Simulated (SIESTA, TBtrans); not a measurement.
# Transport through 5 atomic layers of AlAs(001), As-terminated, between Au(100) leads (relaxed at zero bias, lead layers held), part 2 of 4

Aim: how much does the transmission of 5 atomic layers of AlAs(001), As-terminated, between Au(100) leads (relaxed at zero bias, lead layers held) hang on the level of theory, and what does each level cost? The current runs along the third cell vector; the first and last atoms are layers of the leads.

SIESTA 5.4.2 and TBtrans 5.4.2; PBE, numerical atomic orbitals (DZP), PseudoDojo norm-conserving files converted to PSML; other levels are named step by step (the session's first sound run).

So far. Step 2 (Relaxing the channel): The path lists 6 of the run's 7 geometries; the energy of the last one is missing from the table. From the first geometry to the last the energy changes by -0.354 eV.

### Step 3. Bulk run of the lead

This step: PBE, numerical atomic orbitals (DZP), PseudoDojo norm-conserving files converted to PSML; periodic bulk run (SIESTA 5.4.2).

System of this step: principal layer of the lead. The cell holds 8 atoms: 8 Au. Its edges and angles: a = 4.170 Å, b = 4.170 Å, c = 8.340 Å, α = 90.0°, β = 90.0°, γ = 90.0°. The structure's axis is c.

First the electrode alone: a periodic run of one principal layer, saved for the self-energies. Its Fermi level is the reference for all that follows.

Contents of ELEC.fdf:

```
SystemLabel ELEC
NumberOfAtoms 8
NumberOfSpecies 3
%block ChemicalSpeciesLabel
  1 79 Au
  2 33 As
  3 13 Al
%endblock ChemicalSpeciesLabel
LatticeConstant 1.0 Ang
%block LatticeVectors
  4.170000 0.000000 0.000000
  0.000000 4.170000 0.000000
  0.000000 0.000000 8.340000
%endblock LatticeVectors
AtomicCoordinatesFormat Ang
%block AtomicCoordinatesAndAtomicSpecies
  0.000000 0.000000 1.042500 1
  2.085000 2.085000 1.042500 1
  2.085000 0.000000 3.127500 1
  0.000000 2.085000 3.127500 1
  0.000000 0.000000 5.212500 1
  2.085000 2.085000 5.212500 1
  2.085000 0.000000 7.297500 1
  0.000000 2.085000 7.297500 1
%endblock AtomicCoordinatesAndAtomicSpecies
XC.Functional GGA
XC.Authors PBE
PAO.BasisSize DZP
PAO.EnergyShift 0.01 Ry
PAO.SplitNorm 0.15
Mesh.Cutoff 300 Ry
ElectronicTemperature 300 K
Spin non-polarized
MaxSCFIterations 200
SCF.MustConverge true
SCF.DM.Tolerance 0.0001
SCF.H.Tolerance 0.001 eV
SCF.Mixer.Method Pulay
SCF.Mixer.Weight 0.05
SCF.Mixer.History 10
WriteMullikenPop 1
%block kgrid.MonkhorstPack
  6 0 0 0.0
  0 6 0 0.0
  0 0 12 0.0
%endblock kgrid.MonkhorstPack
Diag.ParallelOverK true
TS.HS.Save true
TS.DE.Save true
```

On the command line:

```bash
$ OMP_NUM_THREADS=1 mpirun -n 4 siesta ELEC.fdf > periodic.lead.out
```

Log:

```text
[set-up: chosen lines alone; mixer, timer, moment and ruler lines and repeats of a warning are left out throughout]
                           *  WELCOME TO SIESTA  *
reinit: Reading from file ELEC.fdf
reinit: System Label: ELEC
Semicore shell(s) with  8 electrons included in the valence for Au
Semicore shell(s) with 10 electrons included in the valence for As
%block PAO.Basis                 # Define Basis set
# WARNING: This information might be incomplete!
Au                    5                    # Species label, number of l-shells
 n=5   0   1                         # n, l, Nzeta
   2.437
   1.000
 n=6   0   2                         # n, l, Nzeta
   6.130      4.444
   1.000      1.000
 n=5   1   1                         # n, l, Nzeta
   2.867
   1.000
 n=6   1   1                         # n, l, Nzeta
   6.130
   1.000
 n=5   2   2                         # n, l, Nzeta
   4.668      3.122
   1.000      1.000
As                    4                    # Species label, number of l-shells
 n=4   0   2                         # n, l, Nzeta
   4.878      3.442
   1.000      1.000
 n=4   1   2                         # n, l, Nzeta
   6.330      4.543
   1.000      1.000
 n=3   2   1                         # n, l, Nzeta
   2.547
   1.000
 n=4   2   1                         # n, l, Nzeta
   6.330
   1.000
Al                    2                    # Species label, number of l-shells
 n=3   0   2                         # n, l, Nzeta
   6.130      4.449
   1.000      1.000
 n=3   1   2 P   1                   # n, l, Nzeta, Polarization, NzetaPol
   7.969      5.883
   1.000      1.000
%endblock PAO.Basis
siesta: System type = bulk
initatomlists: Number of atoms, orbitals, and projectors:      8   152   200
redata: Spin configuration                          = none
redata: Mesh Cutoff                                 =   300.0000 Ry
redata: Max. number of SCF Iter                     =      200
Total number of electrons:   152.000000
siesta: k-grid: Number of k-points = 240
Attempting to read DM from file... Failed...
InitMesh: MESH = 48 x 48 x 90 = 207360
InitMesh: Mesh cutoff (required, used) =   300.000   321.851 Ry
[...]
iscf     Eharris(eV)        E_KS(eV)     FreeEng(eV)     dDmax    Ef(eV) dHmax(eV)
   scf:    1   -32185.910798   -32225.055074   -32225.065596  1.796731  0.693016 11.990292
   scf:    2   -32236.641173   -32230.953244   -32230.963551  0.103014  0.419524 10.613905
   scf:    3   -32260.927681   -32251.847213   -32251.854933  0.662901 -1.443272  0.136670
   scf:    4   -32251.781225   -32251.820534   -32251.828362  0.018868 -1.514937  0.263518
   scf:    5   -32251.868657   -32251.850413   -32251.858054  0.016492 -1.559256  0.049754
   scf:    6   -32251.846699   -32251.849534   -32251.857133  0.007368 -1.545263  0.079564
   scf:    7   -32251.851423   -32251.850924   -32251.858540  0.005021 -1.556453  0.006072
mix: Pulay -- inversion failed, > SVD [rank/size] 4 / 6
   scf:    8   -32251.850933   -32251.850932   -32251.858547  0.000454 -1.555685  0.001430
   scf:    9   -32251.850932   -32251.850932   -32251.858547  0.000003 -1.555665  0.001424
   scf:   10   -32251.850932   -32251.850932   -32251.858547  0.000007 -1.555657  0.001343
   scf:   11   -32251.850932   -32251.850932   -32251.858547  0.000006 -1.555649  0.001265
   scf:   12   -32251.850932   -32251.850932   -32251.858548  0.000097 -1.555519  0.000104
SCF Convergence by DM+H criterion
max |DM_out - DM_in|         :     0.0000974669
max |H_out - H_in|      (eV) :     0.0001039708
SCF cycle converged after 12 iterations
[...]
siesta: E_KS(eV) =           -32251.8509
[...]
Max    0.027535    constrained
[...]
siesta: Final energy (eV):
siesta:  Band Struct. =   -5007.516818
siesta:       Kinetic =    9241.665178
siesta:       Hartree =    5919.500859
siesta:         Edftu =       0.000000
siesta:       Eso     =       0.000000
siesta:    Ext. field =       0.000000
siesta:         Exch. =   -5336.336898
siesta:         Corr. =    -329.981047
siesta:     Bulk bias =       0.000000
siesta:   Exch.-corr. =   -5666.317945
siesta:  Ion-electron =  -22022.385210
siesta:       Ion-ion =  -19724.313814
siesta:       Ekinion =       0.000000
siesta: D3 dispersion =       0.000000
siesta:         Total =  -32251.850932
siesta:         Fermi =      -1.555519
[...]
WARNING: BASIS_ENTHALPY and BASIS_HARRIS_ENTHALPY files are deprecated. They will be removed in future releases.
[...]
Mulliken Atomic Populations:
Atom #   charge [q] valence [e]  Species
     1     0.000000   19.000000  Au
     2    -0.000000   19.000000  Au
     3     0.000000   19.000000  Au
     4    -0.000000   19.000000  Au
     5     0.000000   19.000000  Au
     6    -0.000000   19.000000  Au
     7     0.000000   19.000000  Au
     8    -0.000000   19.000000  Au
--------------------
 Total     0.000000
[...]
Job completed
Job completed
```

Wall time 16 s (4 MPI ranks of Intel Xeon Platinum 8252C at 3.80GHz (Skylake/Cascade Lake), shared host); peak memory 0.82 GiB.

This step gave:

```
free energy                                    : -32251.8585 eV
Fermi energy                                   : -1.556 eV
orbitals                                       : 152
largest coupling past the next principal layer : 0 eV
```

SIESTA lists orbital radii in bohr. The longest on the lead's atoms, 6.13 bohr, is 3.24 Å, so two such orbitals overlap up to 6.49 Å; the nearest atoms of layers two apart are 10.63 Å apart. The projectors of the pseudopotentials let the Hamiltonian reach a little farther than the overlap.

The open system couples each principal layer to its neighbours alone. The stored Hamiltonian has no element past the next layer.

### Step 4. Self-consistent junction, 0 V, case PBE, DZP, periodic

This step: PBE, numerical atomic orbitals (DZP), PseudoDojo norm-conserving files converted to PSML; periodic run of the junction (SIESTA 5.4.2).

System of this step: 5 atomic layers of AlAs(001), As-terminated, between Au(100) leads as built, then relaxed. The cell holds 31 atoms: 26 Au, 3 As and 2 Al. Cell: a = 4.170 Å, b = 4.170 Å, c = 33.805 Å, α = 90.0°, β = 90.0°, γ = 90.0°. Regions: left electrode layer, 8 atoms (8 Au); scattering region, 15 atoms (10 Au, 3 As and 2 Al); right electrode layer, 8 atoms (8 Au). The structure's axis is c.

The junction runs as a periodic cell, and its Hamiltonian is saved for the transmission.

Contents of DEV.fdf:

```
SystemLabel DEV
NumberOfAtoms 31
NumberOfSpecies 3
%block ChemicalSpeciesLabel
  1 79 Au
  2 33 As
  3 13 Al
%endblock ChemicalSpeciesLabel
LatticeConstant 1.0 Ang
%block LatticeVectors
  4.170000 0.000000 0.000000
  0.000000 4.170000 0.000000
  0.000000 0.000000 33.805498
%endblock LatticeVectors
AtomicCoordinatesFormat Ang
%block AtomicCoordinatesAndAtomicSpecies
  0.000000 0.000000 1.042500 1
  2.085000 2.085000 1.042500 1
  2.085000 0.000000 3.127500 1
  0.000000 2.085000 3.127500 1
  0.000000 0.000000 5.212500 1
  2.085000 2.085000 5.212500 1
  2.085000 0.000000 7.297500 1
  0.000000 2.085000 7.297500 1
  0.000000 0.000000 9.339099 1
  2.085000 2.085000 9.321102 1
  2.085000 0.000000 11.279575 1
  0.000000 2.085000 11.524235 1
  -0.000000 0.000000 13.186073 2
  2.085000 0.000000 14.519464 3
  2.085000 2.085000 15.864163 2
  -0.000000 2.085000 17.204542 3
  -0.000000 -0.000000 18.540351 2
  2.085000 0.000000 20.193854 1
  0.000000 2.085000 20.439947 1
  0.000000 0.000000 22.386804 1
  2.085000 2.085000 22.405243 1
  2.085000 0.000000 24.446928 1
  0.000000 2.085000 24.454781 1
  0.000000 0.000000 26.507998 1
  2.085000 2.085000 26.507998 1
  2.085000 0.000000 28.592998 1
  0.000000 2.085000 28.592998 1
  0.000000 0.000000 30.677998 1
  2.085000 2.085000 30.677998 1
  2.085000 0.000000 32.762998 1
  0.000000 2.085000 32.762998 1
%endblock AtomicCoordinatesAndAtomicSpecies
XC.Functional GGA
XC.Authors PBE
PAO.BasisSize DZP
PAO.EnergyShift 0.01 Ry
PAO.SplitNorm 0.15
Mesh.Cutoff 300 Ry
ElectronicTemperature 300 K
Spin non-polarized
MaxSCFIterations 200
SCF.MustConverge true
SCF.DM.Tolerance 0.0001
SCF.H.Tolerance 0.001 eV
SCF.Mixer.Method Pulay
SCF.Mixer.Weight 0.05
SCF.Mixer.History 10
WriteMullikenPop 1
%block kgrid.MonkhorstPack
  6 0 0 0.0
  0 6 0 0.0
  0 0 2 0.0
%endblock kgrid.MonkhorstPack
%block TS.Elecs
  Left
  Right
%endblock TS.Elecs
%block TS.Elec.Left
  HS ELEC.TSHS
  DM-init bulk
  chemical-potential Left
  semi-inf-direction -A3
  electrode-position 1
  bulk true
  Eta 0.0001 eV
  Out-of-core true
  tbt.Out-of-core false
%endblock TS.Elec.Left
%block TS.Elec.Right
  HS ELEC.TSHS
  DM-init bulk
  chemical-potential Right
  semi-inf-direction +A3
  electrode-position end -1
  bulk true
  Eta 0.0001 eV
  Out-of-core true
  tbt.Out-of-core false
%endblock TS.Elec.Right
%block TS.ChemPots
  Left
  Right
%endblock TS.ChemPots
%block TS.ChemPot.Left
  mu V/2
  contour.eq
    begin
      C-Left
      T-Left
    end
%endblock TS.ChemPot.Left
%block TS.Contour.C-Left
  part circle
  from -130.0 eV + V/2 to -10 kT + V/2
  points 40
  method g-legendre
%endblock TS.Contour.C-Left
%block TS.Contour.T-Left
  part tail
  from prev to inf
  points 10
  method g-fermi
%endblock TS.Contour.T-Left
%block TS.ChemPot.Right
  mu -V/2
  contour.eq
    begin
      C-Right
      T-Right
    end
%endblock TS.ChemPot.Right
%block TS.Contour.C-Right
  part circle
  from -130.0 eV - V/2 to -10 kT - V/2
  points 40
  method g-legendre
%endblock TS.Contour.C-Right
%block TS.Contour.T-Right
  part tail
  from prev to inf
  points 10
  method g-fermi
%endblock TS.Contour.T-Right
TS.Elecs.Neglect.Principal true
TS.Contours.Eq.Pole 2.5 eV
%block TS.Contours.nEq
  neq
%endblock TS.Contours.nEq
%block TS.Contour.nEq.neq
  part line
  from -|V|/2 - 5 kT to |V|/2 + 5 kT
  delta 0.02 eV
  method mid-rule
%endblock TS.Contour.nEq.neq
Diag.ParallelOverK true
SaveElectrostaticPotential true
DM.UseSaveDM true
SolutionMethod diagon
TS.HS.Save true
```

On the command line:

```bash
$ OMP_NUM_THREADS=1 mpirun -n 4 siesta DEV.fdf > periodic.scf0.out
```

Log:

```text
[set-up: chosen lines alone; mixer, timer, moment and ruler lines and repeats of a warning are left out throughout]
                           *  WELCOME TO SIESTA  *
reinit: Reading from file DEV.fdf
reinit: System Label: DEV
Semicore shell(s) with  8 electrons included in the valence for Au
Semicore shell(s) with 10 electrons included in the valence for As
# WARNING: This information might be incomplete!
siesta: System type = bulk
initatomlists: Number of atoms, orbitals, and projectors:     31   574   740
redata: Spin configuration                          = none
redata: Mesh Cutoff                                 =   300.0000 Ry
redata: Max. number of SCF Iter                     =      200
Total number of electrons:   545.000000
siesta: k-grid: Number of k-points = 46
Attempting to read DM from file... Failed...
InitMesh: MESH = 48 x 48 x 360 = 829440
InitMesh: Mesh cutoff (required, used) =   300.000   313.424 Ry
[...]
iscf     Eharris(eV)        E_KS(eV)     FreeEng(eV)     dDmax    Ef(eV) dHmax(eV)
   scf:    1  -110857.859699  -112676.632839  -112676.665827  1.714681 -0.079557196.851484
   scf:    2   -58718.670332   -97197.851433   -97197.891458 10.444541  1.154049728.888974
   scf:    3  -112373.183585  -113488.936439  -113488.958948 10.613528 -0.454546 54.580212
   scf:    4  -113562.822801  -113543.686985  -113543.718523  0.250601 -0.557219 16.548409
   scf:    5  -113566.226530  -113557.640817  -113557.666373  0.125335 -0.771566 17.911327
   scf:    6  -113564.267408  -113562.994316  -113563.022063  0.062899 -0.816021 10.719051
   scf:    7  -113616.554860  -113596.372692  -113596.390047  0.419148 -1.653813  6.707542
   scf:    8  -113600.915489  -113599.397528  -113599.416232  0.133931 -1.881624  2.267057
   scf:    9  -113599.527960  -113599.556774  -113599.576014  0.042162 -1.929838  2.071232
   scf:   10  -113599.674662  -113599.661212  -113599.680259  0.038499 -1.928692  1.976991
   scf:   11  -113599.232107  -113599.619083  -113599.637660  0.027225 -1.953021  2.417409
   scf:   12  -113599.760934  -113599.734677  -113599.753598  0.019555 -1.964986  0.753088
   scf:   13  -113599.692724  -113599.733556  -113599.752629  0.008082 -1.966144  0.685086
   scf:   14  -113599.694428  -113599.736037  -113599.755061  0.011231 -1.985701  0.701077
   scf:   15  -113599.753336  -113599.748176  -113599.767207  0.004574 -1.983595  0.222762
   scf:   16  -113599.749469  -113599.749110  -113599.768170  0.001912 -1.987394  0.076602
   scf:   17  -113599.748775  -113599.749419  -113599.768442  0.002029 -1.992322  0.134081
   scf:   18  -113599.749832  -113599.749805  -113599.768855  0.001525 -1.994076  0.009563
   scf:   19  -113599.749860  -113599.749834  -113599.768880  0.000527 -1.994633  0.009821
   scf:   20  -113599.749867  -113599.749851  -113599.768895  0.000375 -1.994998  0.004875
   scf:   21  -113599.749877  -113599.749865  -113599.768904  0.000384 -1.995342  0.002543
   scf:   22  -113599.749883  -113599.749874  -113599.768908  0.000261 -1.995473  0.001923
   scf:   23  -113599.749888  -113599.749882  -113599.768910  0.000285 -1.995621  0.001275
   scf:   24  -113599.749884  -113599.749883  -113599.768910  0.000052 -1.995704  0.001212
   scf:   25  -113599.749885  -113599.749884  -113599.768910  0.000043 -1.995834  0.001174
   scf:   26  -113599.749884  -113599.749884  -113599.768910  0.000006 -1.995844  0.001097
   scf:   27  -113599.749885  -113599.749885  -113599.768910  0.000017 -1.995873  0.001013
   scf:   28  -113599.749885  -113599.749885  -113599.768910  0.000009 -1.995868  0.000748
SCF Convergence by DM+H criterion
max |DM_out - DM_in|         :     0.0000085907
max |H_out - H_in|      (eV) :     0.0007483765
SCF cycle converged after 28 iterations
[...]
siesta: E_KS(eV) =          -113599.7499
[...]
Max    0.265930    constrained
[...]
siesta: Final energy (eV):
siesta:  Band Struct. =  -17795.405091
siesta:       Kinetic =   36321.055764
siesta:       Hartree =   75414.116341
siesta:         Edftu =       0.000000
siesta:       Eso     =       0.000000
siesta:    Ext. field =       0.000000
siesta:         Exch. =  -19237.078062
siesta:         Corr. =   -1179.484169
siesta:     Bulk bias =       0.000000
siesta:   Exch.-corr. =  -20416.562232
siesta:  Ion-electron = -190359.142264
siesta:       Ion-ion =  -14559.217495
siesta:       Ekinion =       0.000000
siesta: D3 dispersion =       0.000000
siesta:         Total = -113599.749885
siesta:         Fermi =      -1.995868
siesta: Atomic forces (eV/Ang):
siesta:      1   -0.000000   -0.000000   -0.003271
siesta:      2   -0.000000   -0.000000   -0.023682
siesta:      3    0.000000   -0.000000   -0.004947
siesta:      4    0.000000   -0.000000   -0.000961
siesta:      5    0.000000    0.000000    0.052052
siesta:      6    0.000000    0.000000   -0.052599
siesta:      7    0.000000    0.000000   -0.260987
siesta:      8   -0.000000    0.000000   -0.265930
siesta:      9    0.000000    0.000000    0.051345
siesta:     10    0.000000   -0.000000    0.021394
siesta:     11    0.000000   -0.000000    0.033460
siesta:     12   -0.000000    0.000000    0.045298
siesta:     13   -0.000000   -0.000000   -0.262040
siesta:     14   -0.000000   -0.000000   -0.135416
siesta:     15   -0.000000    0.000000   -0.016754
siesta:     16    0.000000   -0.000000    0.154830
siesta:     17    0.000000    0.000000    0.221429
siesta:     18    0.000000    0.000000   -0.008437
siesta:     19    0.000000   -0.000000    0.033828
siesta:     20   -0.000000   -0.000000    0.022480
siesta:     21    0.000000    0.000000    0.047734
siesta:     22    0.000000    0.000000    0.068113
siesta:     23   -0.000000    0.000000    0.019746
siesta:     24    0.000000    0.000000    0.071907
siesta:     25   -0.000000    0.000000    0.176786
siesta:     26    0.000000   -0.000000    0.003926
siesta:     27   -0.000000   -0.000000    0.007035
siesta:     28   -0.000000   -0.000000   -0.009322
siesta:     29   -0.000000   -0.000000    0.011864
siesta:     30    0.000000    0.000000    0.013345
siesta:     31    0.000000    0.000000    0.004866
siesta: ----------------------------------------
siesta:    Tot   -0.000000    0.000000    0.017089
[...]
WARNING: BASIS_ENTHALPY and BASIS_HARRIS_ENTHALPY files are deprecated. They will be removed in future releases.
[...]
Mulliken Atomic Populations:
Atom #   charge [q] valence [e]  Species
     1    -0.002087   19.002087  Au
     2    -0.000105   19.000105  Au
     3    -0.000353   19.000353  Au
     4    -0.000356   19.000356  Au
     5     0.005567   18.994433  Au
     6     0.005209   18.994791  Au
     7    -0.002791   19.002791  Au
     8    -0.008144   19.008144  Au
     9     0.011177   18.988823  Au
    10    -0.009056   19.009056  Au
    11     0.010907   18.989093  Au
    12     0.117042   18.882958  Au
    13     0.140931   14.859069  As
    14    -0.619184    3.619184  Al
    15     0.700632   14.299368  As
    16    -0.618910    3.618910  Al
    17     0.135241   14.864759  As
    18     0.118807   18.881193  Au
    19     0.009582   18.990418  Au
    20     0.014762   18.985238  Au
    21    -0.005484   19.005484  Au
    22    -0.009080   19.009080  Au
    23    -0.003603   19.003603  Au
    24     0.002963   18.997037  Au
    25     0.002669   18.997331  Au
    26     0.000916   18.999084  Au
    27     0.001106   18.998894  Au
    28    -0.001985   19.001985  Au
    29    -0.000119   19.000119  Au
    30     0.001884   18.998116  Au
    31     0.001860   18.998140  Au
--------------------
 Total     0.000000
[...]
Job completed
Job completed
```

Elapsed: 3.6 min, on 4 MPI ranks; peak memory 1.3 GiB.

This step gave:

```
free energy  : -113599.7689 eV
Fermi energy : -1.996 eV
orbitals     : 574
lead step    : -0.01928 eV
```

This run is periodic; the leads' self-energies come in only at the next step. Counted from each run's Fermi level, the end layer's on-site energies lie 0.019 eV from those of the bulk electrode, a small step on average.

(Part 2 of 4 ends here.)

[Logs are printed without paths, hosts, clocks, repeated set-up lines and the standing remarks that a program may print on its own settings, such as how far it seeks lower states.]

[Hosts, paths, dates, database ids (printed as entryN), source tags and the programs' standing remarks are cut or masked in the printed files.]

[The hand estimate by Mott's formula is printed only where it lies within 25 % of the full integral.]
